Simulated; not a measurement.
# Barriers and T(E) in SiC/NbB2

Aim: where the metal's Fermi level sits in the semiconductor's gap in SiC/NbB2, and what the stack passes. The semiconductor is SiC zinc blende(111), undoped, with its far face capped by hydrogen, and the metal is NbB2 AlB2(0001), in direct contact. After relaxation the nearest pair at the metal is Nb–Si at 2.99 Å, at a slant. The common net has a side of 3.097 Å, which strains the semiconductor by +0.0 % and the metal by -0.4 %, against typed lattice constants near PBE's. The first steps treat the bulk crystals alone.

Main program and level: unnamed code; PBE DFT, plane waves, PAW files, in the first sound run; inputs show where later runs differ.

## 1. The structure

It takes space group F-43m (No. 216, cubic). The conventional cell has a = 4.380 Å, b = 4.380 Å, c = 4.380 Å, α = 90.00°, β = 90.00°, γ = 90.00°. Si has 4 C at 1.90 Å nearest. Nearest to C lie 4 Si at 1.90 Å. Farther neighbours are not listed.

## 2. Layer spacing of the electrode, 6 atoms, electrode SiC zinc blende(111)

The electrode is held to the junction's net and relaxed along the normal; its spacing is used for the ideal lead layers.

input.yaml reads:

```yaml
crystal:
  lattice:
    - [3.097, 0.0, 0.0]
    - [-1.5485, 2.6820806755, 0.0]
    - [0.0, 0.0, 7.5866014998]
  atoms:
    - { symbol: Si, position: [0.0, 0.0, 0.0] }
    - { symbol: C, position: [0.0, 0.0, 0.25] }
    - { symbol: Si, position: [0.3333333333, 0.6666666667, 0.3333333333] }
    - { symbol: C, position: [0.3333333333, 0.6666666667, 0.5833333333] }
    - { symbol: Si, position: [0.6666666667, 0.3333333333, 0.6666666667] }
    - { symbol: C, position: [0.6666666667, 0.3333333333, 0.9166666667] }
kpoints:
  mp_grid: { grid: [12, 12, 4] }
scf:
  occupations: { method: fermi_dirac, width: 0.1 }
  max_iter: 150
hamiltonian:
  xc: pbe
relax:
  f_tol: 0.01
  max_steps: 40
  cell: { fix: [a, b, angles] }
```

Command:

```bash
dft run input.yaml --threads 4 --pin off --max-ram 12288MiB --backend cpu --events-out ev --progress --plain --runs-dir out
```

Numbers of over 12 decimals in the logs are rounded to 6 here.

What it wrote:

```text
Engine: dft, x86_64-unknown-linux-gnu
Pseudopotentials: kind: paw
Pseudopotential: Si, paw, valence charge 4, recommended cutoff 420 eV (normal), Si.paw
Pseudopotential: C, paw, valence charge 4, recommended cutoff 420 eV (normal), C.paw
Functional definition: PBE
  parameter kappa = 0.804
  parameter beta = 0.066725
  exchange = pbe_x(kappa = kappa, mu = beta*pi^2/3)
  correlation = pbe_c(beta = beta)
Crystal: 6 atoms, lattice volume = 63.017 Å³
Basis set: ecut = 420 eV, 1225 PW (Γ), exchange–correlation on 48×48×108 points (8 copies of the dense FFT grid, shifted against one another)
Bands: 18, of which v1, the nominal top of the filled ones, is band 12 counted from 1 (11 counted from 0)
Symmetry: 18 space group operations
Space group: R3m (ITA 160), of the structure as read, at distance tolerance 4.0e-5 Å
k-points: 69 of 576 (time reversal used)
Non-local potential: Si, projectors of the file, l = 0: 2, l = 1: 2, l = 2: 2
Non-local potential: C, projectors of the file, l = 0: 2, l = 1: 2, l = 2: 1
PAW form: soft (Blöchl's): semilocal exchange-correlation on the pseudo side does not see the compensation charge
PAW one-centre angular grid: Si, 110 points (default); XC on 64 Gauss nodes
PAW one-centre angular grid: C, 110 points (default); XC on 64 Gauss nodes
Initial density: superposition of atomic densities (neutral atoms: chi_scale 0, normalization atom), corrected by the library's trained network
Initial wavefunctions: pseudopotential atomic-orbital guess
Functional: x = pbe(κ = 0.804, μ = 0.219515), c = pbe(β = 0.066725)
SCF iter   1: F=—  HF=-2661.480582 eV  |F-HF|=—  |Δ(HF+E_count)|=         —  Δρ=2.38e-3  dr2=3.80e-3  ethr=1.77e-3  ⟨swp⟩=5.7  Hψ=7146  notcnv=0
preconditioner: auto → none  [insulator: Δε(μ)=1.348 eV  Ē_g=11.854 eV  σ=0.100 eV  W_gap=1.00  n_scr=4 (ndim 8)  ℏωp=22.9 eV  f_vac=0.000  D(μ)=0.00/eV (n_scr^D=0)  ε∞_Penn≈4.7]
SCF iter   2: F=—  HF=-2661.480514 eV  |F-HF|=—  |Δ(HF+E_count)|=   6.78e-5  Δρ=5.54e-4  dr2=5.85e-5  ethr=1.58e-5  ⟨swp⟩=2.3  Hψ=2590  notcnv=0
SCF iter   3: F=—  HF=-2661.480679 eV  |F-HF|=—  |Δ(HF+E_count)|=   1.65e-4  Δρ=2.58e-4  dr2=1.20e-5  ethr=2.44e-7  ⟨swp⟩=2.8  Hψ=1983  notcnv=0
iter 4 did not close the SCF: its close was put off for the readings that it lacked (scf_convergence_deferred on its scf_iter line)
SCF iter   4: F=-2661.480725 eV  HF=-2661.480725 eV  |F-HF|=1.88e-7  |Δ(HF+E_count)|=   4.61e-5  Δρ=1.36e-5  dr2=5.17e-8  ethr=5.01e-8  ⟨swp⟩=2.0  Hψ=1947  notcnv=0
iter 5 did not close the SCF: its close was put off for the readings that it lacked (scf_convergence_deferred on its scf_iter line)
SCF iter   5: F=-2661.480725 eV  HF=-2661.480725 eV  |F-HF|=7.42e-10  |Δ(HF+E_count)|=   2.12e-7  Δρ=1.49e-6  dr2=9.28e-10  ethr=2.16e-10  ⟨swp⟩=2.0  Hψ=1969  notcnv=0
SCF iter   6: F=-2661.480725 eV  HF=-2661.480725 eV  |F-HF|=2.91e-11  |Δ(HF+E_count)|=  8.77e-10  Δρ=2.42e-7  dr2=2.17e-11  ethr=3.87e-12  ⟨swp⟩=1.4  Hψ=3468  notcnv=0
SCF 1 converged in 6 iterations: F = -2661.480725 eV  dr2 = 2.17e-11
  greatest PAW one-centre occupation: 0.643 electrons in one spin orbital (limit 2), on the C atom at site 5 (counted from 0), in its partial waves of l = 0
relax step   1: F+E_penalty+E_count = -2661.48072521 eV  Δ(F+E_penalty+E_count) = +0.000e0 eV  max|allowed force component| = 6.019e-4 eV/Å  Δτ_max = 0.0000 Å  P = -0.028 GPa  Ω = 63.017 Å³  fix = [a, b, alpha, beta, gamma]  reactions: a -0.015, b -0.015 GPa  (6 SCF iters, dr2 threshold 1.00e-7 eV, accepted)
Crystal: 6 atoms, lattice volume = 63.013 Å³
Initial density: handed on by an earlier stage of this run
Initial wavefunctions: those handed on with the density
iter 1 solved again at ethr=1.37e-9 eV; its pass at ethr=3.10e-3 eV (dr2=3.29e-7 eV) is discarded
SCF iter   1: F=—  HF=-2661.480711 eV  |F-HF|=—  |Δ(HF+E_count)|=         —  Δρ=2.20e-5  dr2=3.34e-7  ethr=1.37e-9  ⟨swp⟩=2.6  Hψ=6866  notcnv=0
preconditioner: auto → none  [insulator: Δε(μ)=1.373 eV  Ē_g=11.864 eV  σ=0.100 eV  W_gap=1.00  n_scr=4 (ndim 8)  ℏωp=22.9 eV  f_vac=0.000  D(μ)=0.00/eV (n_scr^D=0)  ε∞_Penn≈4.7]
SCF iter   2: F=—  HF=-2661.480735 eV  |F-HF|=—  |Δ(HF+E_count)|=   2.39e-5  Δρ=5.92e-6  dr2=1.72e-8  ethr=1.37e-9  ⟨swp⟩=2.0  Hψ=2070  notcnv=0
iter 3 did not close the SCF: its close was put off for the readings that it lacked (scf_convergence_deferred on its scf_iter line)
SCF iter   3: F=-2661.480735 eV  HF=-2661.480735 eV  |F-HF|=8.69e-11  |Δ(HF+E_count)|=   4.45e-9  Δρ=1.91e-6  dr2=1.30e-9  ethr=7.19e-11  ⟨swp⟩=2.1  Hψ=2052  notcnv=0
iter 4 did not close the SCF: its close was put off for the readings that it lacked (scf_convergence_deferred on its scf_iter line)
SCF iter   4: F=-2661.480735 eV  HF=-2661.480735 eV  |F-HF|=1.73e-11  |Δ(HF+E_count)|=  1.32e-11  Δρ=3.09e-7  dr2=2.37e-11  ethr=5.40e-12  ⟨swp⟩=2.0  Hψ=2072  notcnv=0
iter 5 did not close the SCF: its close was put off for the readings that it lacked (scf_convergence_deferred on its scf_iter line)
SCF iter   5: F=-2661.480735 eV  HF=-2661.480735 eV  |F-HF|=4.55e-13  |Δ(HF+E_count)|=  1.91e-11  Δρ=2.92e-8  dr2=3.29e-13  ethr=1.00e-12  ⟨swp⟩=1.0  Hψ=1242  notcnv=0
iter 6 did not close the SCF: its close was put off for the readings that it lacked (scf_convergence_deferred on its scf_iter line)
SCF iter   6: F=-2661.480735 eV  HF=-2661.480735 eV  |F-HF|=4.55e-13  |Δ(HF+E_count)|=    0.00e0  Δρ=5.76e-9  dr2=1.10e-14  ethr=1.00e-12  ⟨swp⟩=1.0  Hψ=1242  notcnv=0
SCF iter   7: F=-2661.480735 eV  HF=-2661.480735 eV  |F-HF|=9.09e-13  |Δ(HF+E_count)|=  4.55e-13  Δρ=1.24e-9  dr2=7.57e-16  ethr=1.00e-12  ⟨swp⟩=1.0  Hψ=2760  notcnv=0
SCF 2 converged in 7 iterations: F = -2661.480735 eV  dr2 = 7.57e-16
relax step   2: F+E_penalty+E_count = -2661.48073472 eV  Δ(F+E_penalty+E_count) = -9.504e-6 eV  max|allowed force component| = 1.022e-3 eV/Å  Δτ_max = 0.0000 Å  P = -0.011 GPa  Ω = 63.013 Å³  energy of the carried Pulay correction = +8.637e-6 eV  fix = [a, b, alpha, beta, gamma]  reactions: a -0.010, b -0.010 GPa  (7 SCF iters, dr2 threshold 7.10e-9 eV, accepted)
Initial wavefunctions: pseudopotential atomic-orbital guess (no wavefunctions were taken with the density)
iter 1 solved again at ethr=7.88e-8 eV; its pass at ethr=3.10e-3 eV (dr2=1.89e-5 eV) is discarded
SCF iter   1: F=—  HF=-2661.480710 eV  |F-HF|=—  |Δ(HF+E_count)|=         —  Δρ=4.10e-6  dr2=4.74e-9  ethr=7.88e-8  ⟨swp⟩=3.0  Hψ=10492  notcnv=0
eigensolver tolerance schedule: the retry pair's looser diagonalisation over-reported the residual by 3992.76 of it (diagonalisation noise at 0.11 of the residual, at the tolerance the schedule requests for it); recorded, not acted on — ethr = c·dr2/N_el stays at c = 1.0e-1
SCF iter   2: F=—  HF=-2661.480735 eV  |F-HF|=—  |Δ(HF+E_count)|=   2.42e-5  Δρ=2.25e-6  dr2=1.79e-9  ethr=1.97e-11  ⟨swp⟩=3.0  Hψ=2814  notcnv=0
SCF iter   3: F=—  HF=-2661.480735 eV  |F-HF|=—  |Δ(HF+E_count)|=  2.15e-10  Δρ=1.44e-6  dr2=6.55e-10  ethr=7.46e-12  ⟨swp⟩=1.0  Hψ=1242  notcnv=0
SCF iter   4: F=—  HF=-2661.480735 eV  |F-HF|=—  |Δ(HF+E_count)|=  4.50e-11  Δρ=9.20e-7  dr2=2.45e-10  ethr=2.73e-12  ⟨swp⟩=1.0  Hψ=1242  notcnv=0
SCF iter   5: F=—  HF=-2661.480735 eV  |F-HF|=—  |Δ(HF+E_count)|=  2.27e-12  Δρ=7.00e-7  dr2=1.38e-10  ethr=1.02e-12  ⟨swp⟩=1.0  Hψ=1242  notcnv=0
SCF iter   6: F=—  HF=-2661.480735 eV  |F-HF|=—  |Δ(HF+E_count)|=  1.36e-12  Δρ=5.39e-7  dr2=8.16e-11  ethr=1.00e-12  ⟨swp⟩=1.0  Hψ=1242  notcnv=0
iter 7 did not close the SCF: its close was put off for the readings that it lacked (scf_convergence_deferred on its scf_iter line)
SCF iter   7: F=-2661.480735 eV  HF=-2661.480735 eV  |F-HF|=4.55e-13  |Δ(HF+E_count)|=  1.82e-12  Δρ=2.87e-7  dr2=2.32e-11  ethr=1.00e-12  ⟨swp⟩=1.0  Hψ=1242  notcnv=0
iter 8 did not close the SCF: its close was put off for the readings that it lacked (scf_convergence_deferred on its scf_iter line)
SCF iter   8: F=-2661.480735 eV  HF=-2661.480735 eV  |F-HF|=9.09e-13  |Δ(HF+E_count)|=  9.09e-13  Δρ=1.05e-7  dr2=3.08e-12  ethr=1.00e-12  ⟨swp⟩=1.0  Hψ=1242  notcnv=0
iter 9 did not close the SCF: its close was put off for the readings that it lacked (scf_convergence_deferred on its scf_iter line)
SCF iter   9: F=-2661.480735 eV  HF=-2661.480735 eV  |F-HF|=1.36e-12  |Δ(HF+E_count)|=  9.09e-13  Δρ=3.66e-8  dr2=3.67e-13  ethr=1.00e-12  ⟨swp⟩=1.0  Hψ=1242  notcnv=0
iter 10 did not close the SCF: its close was put off for the readings that it lacked (scf_convergence_deferred on its scf_iter line)
SCF iter  10: F=-2661.480735 eV  HF=-2661.480735 eV  |F-HF|=9.09e-13  |Δ(HF+E_count)|=    0.00e0  Δρ=3.79e-10  dr2=8.58e-17  ethr=1.00e-12  ⟨swp⟩=1.0  Hψ=1242  notcnv=0
SCF iter  11: F=-2661.480735 eV  HF=-2661.480735 eV  |F-HF|=4.55e-13  |Δ(HF+E_count)|=  9.09e-13  Δρ=4.01e-10  dr2=8.20e-17  ethr=1.00e-12  ⟨swp⟩=1.0  Hψ=2766  notcnv=0
SCF 3 converged in 11 iterations: F = -2661.480735 eV  dr2 = 8.20e-17
relax step   3: F+E_penalty+E_count = -2661.48073472 eV  Δ(F+E_penalty+E_count) = +0.000e0 eV  max|allowed force component| = 1.022e-3 eV/Å  Δτ_max = 0.0000 Å  P = -0.012 GPa  Ω = 63.013 Å³  fix = [a, b, alpha, beta, gamma]  reactions: a -0.011, b -0.011 GPa  stress off target by 1.37e-2 GPa on what of the cell is left free  SCF on the basis re-selected at this cell (its energy is not comparable with the rows above)  (11 SCF iters)
basis re-selected at this cell: Δ(F+E_penalty+E_count) = +0.000e0 eV, ΔP = -0.000 GPa vs the last step (what re-selecting the basis moved, of the pressure what is left beyond the Pulay correction that the steps carried, after the strain that the cell walked since its last selection, with what the two solves' SCF thresholds leave and, on support functions, any second-order correction that the steps lacked; it is no measure of the basis error at this ecutwfc). This SCF's stress stands 1.37e-2 GPa from its target on what of the cell is left free (relax.cell.stress_tol is 5.00e-2 GPa) and its largest allowed force component is 1.02e-3 eV/Å (relax.f_tol is 1.00e-2 eV/Å): [rest of the remark cut]
SCF converged after 11 iterations
Free energy (F): -2661.480735 eV
Harris-Foulkes:  -2661.480735 eV  (|F-HF|=4.55e-13)
Internal energy: -2661.480680 eV  (E = F + TS)
E sigma→0 (E₀):  -2661.480708 eV
Entropy (-TS):   -0.000054 eV (-0.009 meV/atom)
Fermi energy:    10.071551 eV
--- Per-component energies (eV) ---
  E_band       = 82.509951
  E_kinetic    = 404.742827
  E_local      = -315.956988  (includes V_loc(G=0)·N_el)
  E_nonlocal   = 154.990211
  E_hartree    = 96.611039
  E_xc         = -315.708293
  E_vxc        = -327.066085  (∫ρ·V_xc dr)
  E_paw        = -1836.062422  (= ΣΔE_a)
  E_vpaw       = -27.422126  (= ΣTr[D̂ρ^β])
  E_aug_tail   = 0.000034  (compensation charges beyond the density's cutoff)
  E_ewald      = -850.097088
  E_smearing   = -0.000054  (= −TS)
  E_closure    = 0.000000  (closes the sum)
  Σ components = -2661.480735   (vs F -2661.480735, Δ=0.00e0)
--- Forces (eV/Å), atoms counted from 1 ---
  atom   1  Si    -0.00000000     0.00000000     0.00102225
  atom   2  C      0.00000000     0.00000000    -0.00102213
  atom   3  Si    -0.00000000    -0.00000000     0.00102225
  atom   4  C      0.00000000     0.00000000    -0.00102213
  atom   5  Si    -0.00000000     0.00000000     0.00102225
  atom   6  C      0.00000000     0.00000000    -0.00102213
  max |Σ_I F_I| component: 3.53e-7 eV/Å
--- Stress (GPa, compression-positive) ---
       -0.010601      -0.000000      -0.000000
        0.000000      -0.010601      -0.000000
       -0.000000      -0.000000      -0.013740
  P = ⅓ Tr σ = -0.0116 GPa (-0.116 kbar)
--- Relaxed structure (2 steps of the walk, 2 accepted, 1 SCFs on fresh bases) ---
  F+E_penalty+E_count = -2661.48073472 eV   max|allowed force component| = 1.022e-3 eV/Å   (the final SCF, on the basis selected at the relaxed cell)
  cell:  # Å, volume = 63.0125 Å³
    - [3.097000, 0, 0]
    - [-1.548500, 2.682081, 0]
    - [0, 0, 7.586017]
  atoms:
    - { symbol: Si, position: [0, 0, -3.873736405618072e-6] }
    - { symbol: C, position: [0, 0, 0.250004] }
    - { symbol: Si, position: [0.333333, 0.666667, 0.333329] }
    - { symbol: C, position: [0.333333, 0.666667, 0.583337] }
    - { symbol: Si, position: [0.666667, 0.333333, 0.666663] }
    - { symbol: C, position: [0.666667, 0.333333, 0.916671] }
```

Elapsed: 7 s, on 4 threads of AMD EPYC 7R13 (Zen 3), shared host; peak memory 0.51 GiB.

Little changed from the start: no atom moved by 0.005 Å and no cell edge by 0.1 %.

Numbers from this step:

| Item | Value |
| --- | --- |
| free energy | -2661.4807 eV |
| Fermi energy | 10.07 eV |
| pressure | -0.01165 GPa |

## 3. The strained electrode, 3 atoms, electrode NbB2 AlB2(0001)

System of this step: NbB2. Symmetry: P6/mmm, No. 191, hexagonal system. The conventional cell has a = 3.097 Å, b = 3.097 Å, c = 3.330 Å, α = 90.00°, β = 90.00°, γ = 120.00°. Nearest to Nb lie 12 B at 2.44 Å. Nearest to B lie 3 B at 1.79 Å and 6 Nb at 2.44 Å. Farther neighbours are not listed.

The electrode is held to the junction's net and relaxed along the normal; its spacing is used for the ideal lead layers.

input.yaml, the sections that differ from step 2:

```yaml
crystal:
  lattice:
    - [3.097, 0.0, 0.0]
    - [-1.5485, 2.6820806755, 0.0]
    - [0.0, 0.0, 3.3297144695]
  atoms:
    - { symbol: Nb, position: [0.0, 0.0, 0.0] }
    - { symbol: B, position: [0.3333333333, 0.6666666667, 0.5] }
    - { symbol: B, position: [0.6666666667, 0.3333333333, 0.5] }
kpoints:
  mp_grid: { grid: [12, 12, 9] }
# scf, hamiltonian, relax: as in step 2
```

What it wrote:

```text
[...]
Crystal: 3 atoms, lattice volume = 27.658 Å³
Basis set: ecut = 420 eV, 551 PW (Γ), exchange–correlation on 48×48×48 points (8 copies of the dense FFT grid, shifted against one another)
Bands: 14, of which v1, the nominal top of the filled ones, is band 10 counted from 1 (9 counted from 0)
Symmetry: 24 space group operations
[...]
k-points: 95 of 1296
[...]
SCF iter   1: F=—  HF=-4866.323134 eV  |F-HF|=—  |Δ(HF+E_count)|=         —  Δρ=1.35e-3  dr2=2.68e-4  ethr=1.77e-3  ⟨swp⟩=5.1  Hψ=7097  notcnv=0
[...]
SCF iter   6: F=-4866.322923 eV  HF=-4866.322923 eV  |F-HF|=1.68e-9  |Δ(HF+E_count)|=   2.40e-8  Δρ=4.29e-6  dr2=2.46e-9  ethr=2.91e-10  ⟨swp⟩=1.9  Hψ=4593  notcnv=0
SCF 1 converged in 6 iterations: F = -4866.322923 eV  dr2 = 2.46e-9
[...]
relax step   1: F+E_penalty+E_count = -4866.32292314 eV  Δ(F+E_penalty+E_count) = +0.000e0 eV  max|allowed force component| = 3.207e-16 eV/Å  Δτ_max = 0.0000 Å  P = +2.164 GPa  Ω = 27.658 Å³  fix = [a, b, alpha, beta, gamma]  reactions: a +2.456, b +2.456 GPa  (6 SCF iters, dr2 threshold 1.00e-7 eV, accepted)
Crystal: 3 atoms, lattice volume = 27.786 Å³
Basis set: ecut = 420 eV, 563 PW (Γ), exchange–correlation on 48×48×48 points (8 copies of the dense FFT grid, shifted against one another)
[...]
SCF iter   6: F=-4866.323204 eV  HF=-4866.323204 eV  |F-HF|=9.09e-13  |Δ(HF+E_count)|=  8.00e-11  Δρ=2.15e-7  dr2=8.89e-12  ethr=2.44e-12  ⟨swp⟩=1.0  Hψ=3696  notcnv=0
SCF 2 converged in 6 iterations: F = -4866.323204 eV  dr2 = 8.89e-12
relax step   2: F+E_penalty+E_count = -4866.32320431 eV  Δ(F+E_penalty+E_count) = -2.812e-4 eV  max|allowed force component| = 9.252e-17 eV/Å  Δτ_max = 0.0000 Å  P = +0.900 GPa  Ω = 27.786 Å³  energy of the carried Pulay correction = -1.598e-4 eV  fix = [a, b, alpha, beta, gamma]  reactions: a +1.583, b +1.583 GPa  (6 SCF iters, dr2 threshold 3.00e-7 eV, accepted)
Crystal: 3 atoms, lattice volume = 27.757 Å³
[...]
SCF iter   6: F=-4866.323283 eV  HF=-4866.323283 eV  |F-HF|=0.00e0  |Δ(HF+E_count)|=  3.64e-12  Δρ=4.81e-8  dr2=4.33e-13  ethr=1.00e-12  ⟨swp⟩=1.0  Hψ=3040  notcnv=0
SCF 3 converged in 6 iterations: F = -4866.323283 eV  dr2 = 4.33e-13
relax step   3: F+E_penalty+E_count = -4866.32328305 eV  Δ(F+E_penalty+E_count) = -7.874e-5 eV  max|allowed force component| = 2.591e-16 eV/Å  Δτ_max = 0.0000 Å  P = +1.184 GPa  Ω = 27.757 Å³  energy of the carried Pulay correction = -1.236e-4 eV  fix = [a, b, alpha, beta, gamma]  reactions: a +1.779, b +1.779 GPa  (6 SCF iters, dr2 threshold 3.00e-7 eV, accepted)
[...]
SCF iter   8: F=-4866.323411 eV  HF=-4866.323411 eV  |F-HF|=1.82e-12  |Δ(HF+E_count)|=    0.00e0  Δρ=1.04e-10  dr2=2.19e-18  ethr=1.00e-12  ⟨swp⟩=1.5  Hψ=3119  notcnv=0
SCF 4 converged in 8 iterations: F = -4866.323411 eV  dr2 = 2.19e-18
relax step   4: F+E_penalty+E_count = -4866.32341099 eV  Δ(F+E_penalty+E_count) = -1.279e-4 eV  max|allowed force component| = 2.591e-16 eV/Å  Δτ_max = 0.0000 Å  P = +1.190 GPa  Ω = 27.757 Å³  fix = [a, b, alpha, beta, gamma]  reactions: a +1.782, b +1.782 GPa  stress off target by 5.87e-3 GPa on what of the cell is left free  SCF on the basis re-selected at this cell (its energy is not comparable with the rows above)  (8 SCF iters)
basis re-selected at this cell: Δ(F+E_penalty+E_count) = -1.279e-4 eV, ΔP = +0.006 GPa vs the last step (what re-selecting the basis moved, of the pressure what is left beyond the Pulay correction that the steps carried, after the strain that the cell walked since its last selection, with what the two solves' SCF thresholds leave and, on support functions, any second-order correction that the steps lacked; it is no m [...]
SCF converged after 8 iterations
Free energy (F): -4866.323411 eV
[...]
Internal energy: -4866.289981 eV  (E = F + TS)
E sigma→0 (E₀):  -4866.306696 eV
Entropy (-TS):   -0.033430 eV (-11.143 meV/atom)
Fermi energy:    18.394717 eV
[...]
--- Stress (GPa, compression-positive) ---
        1.782196       0.000000      -0.000000
       -0.000000       1.782196      -0.000000
       -0.000000      -0.000000       0.005873
  P = ⅓ Tr σ = 1.1901 GPa (11.901 kbar)
--- Relaxed structure (3 steps of the walk, 3 accepted, 1 SCFs on fresh bases) ---
[...]
cell:  # Å, volume = 27.7567 Å³
    - [3.097000, 0, 0]
    - [-1.548500, 2.682081, 0]
    - [0, 0, 3.341604]
  atoms:
    - { symbol: Nb, position: [0, 0, 0] }
    - { symbol: B, position: [0.333333, 0.666667, 0.5] }
    - { symbol: B, position: [0.666667, 0.333333, 0.5] }
```

It took 2.5 s on 4 threads; peak memory 0.42 GiB.

Step by step:

```
step  energy less that of the first step (eV)  largest force component (eV/Å)  pressure (GPa)  volume (Å³)
   1                                   0.0000                          0.0000            2.16        27.66
   2                                  -0.0003                          0.0000            0.90        27.79
   3                                  -0.0004                          0.0000            1.18        27.76
  4*                                  -0.0005                          0.0000            1.19        27.76
```

Relaxation steps marked * repeat the geometry before them on a plane-wave basis chosen anew for their cell, so energy and pressure can jump there.

The run keeps the 24 symmetry operations that it works with, so distortions that break them were not tested.

```
conventional cell, symmetrised  before  after  change
                         a (Å)   3.097  3.097  -0.0 %
                         b (Å)   3.097  3.097  -0.0 %
                         c (Å)   3.330  3.342  +0.4 %
              volume (Å³/atom)    9.22   9.25  +0.4 %
```

Final coordinates:

```cif
data_structure
_symmetry_space_group_name_H-M 'P 1'
_symmetry_Int_Tables_number 1
_cell_length_a 3.0970
_cell_length_b 3.0970
_cell_length_c 3.3416
_cell_angle_alpha 90.000
_cell_angle_beta 90.000
_cell_angle_gamma 120.000
_cell_volume 27.76
loop_
_atom_site_label
_atom_site_type_symbol
_atom_site_fract_x
_atom_site_fract_y
_atom_site_fract_z
_atom_site_occupancy
Nb1 Nb 0.00000 0.00000 0.00000 1
B2 B 0.33333 0.66667 0.50000 1
B3 B 0.66667 0.33333 0.50000 1
```

Numbers from this step:

```
free energy  : -4866.3234 eV
Fermi energy : 18.39 eV
pressure     : 1.190 GPa
```

The cell grew by 0.4 % in volume.

(Part 1 of 5 ends here.)

[Logs are printed without paths, hosts, clocks, repeated set-up lines and the standing remarks that a program may print on its own settings, such as how far it seeks lower states.]

[Hosts, paths, dates, database ids (printed as entryN), source tags and the programs' standing remarks are cut or masked in the printed files.]
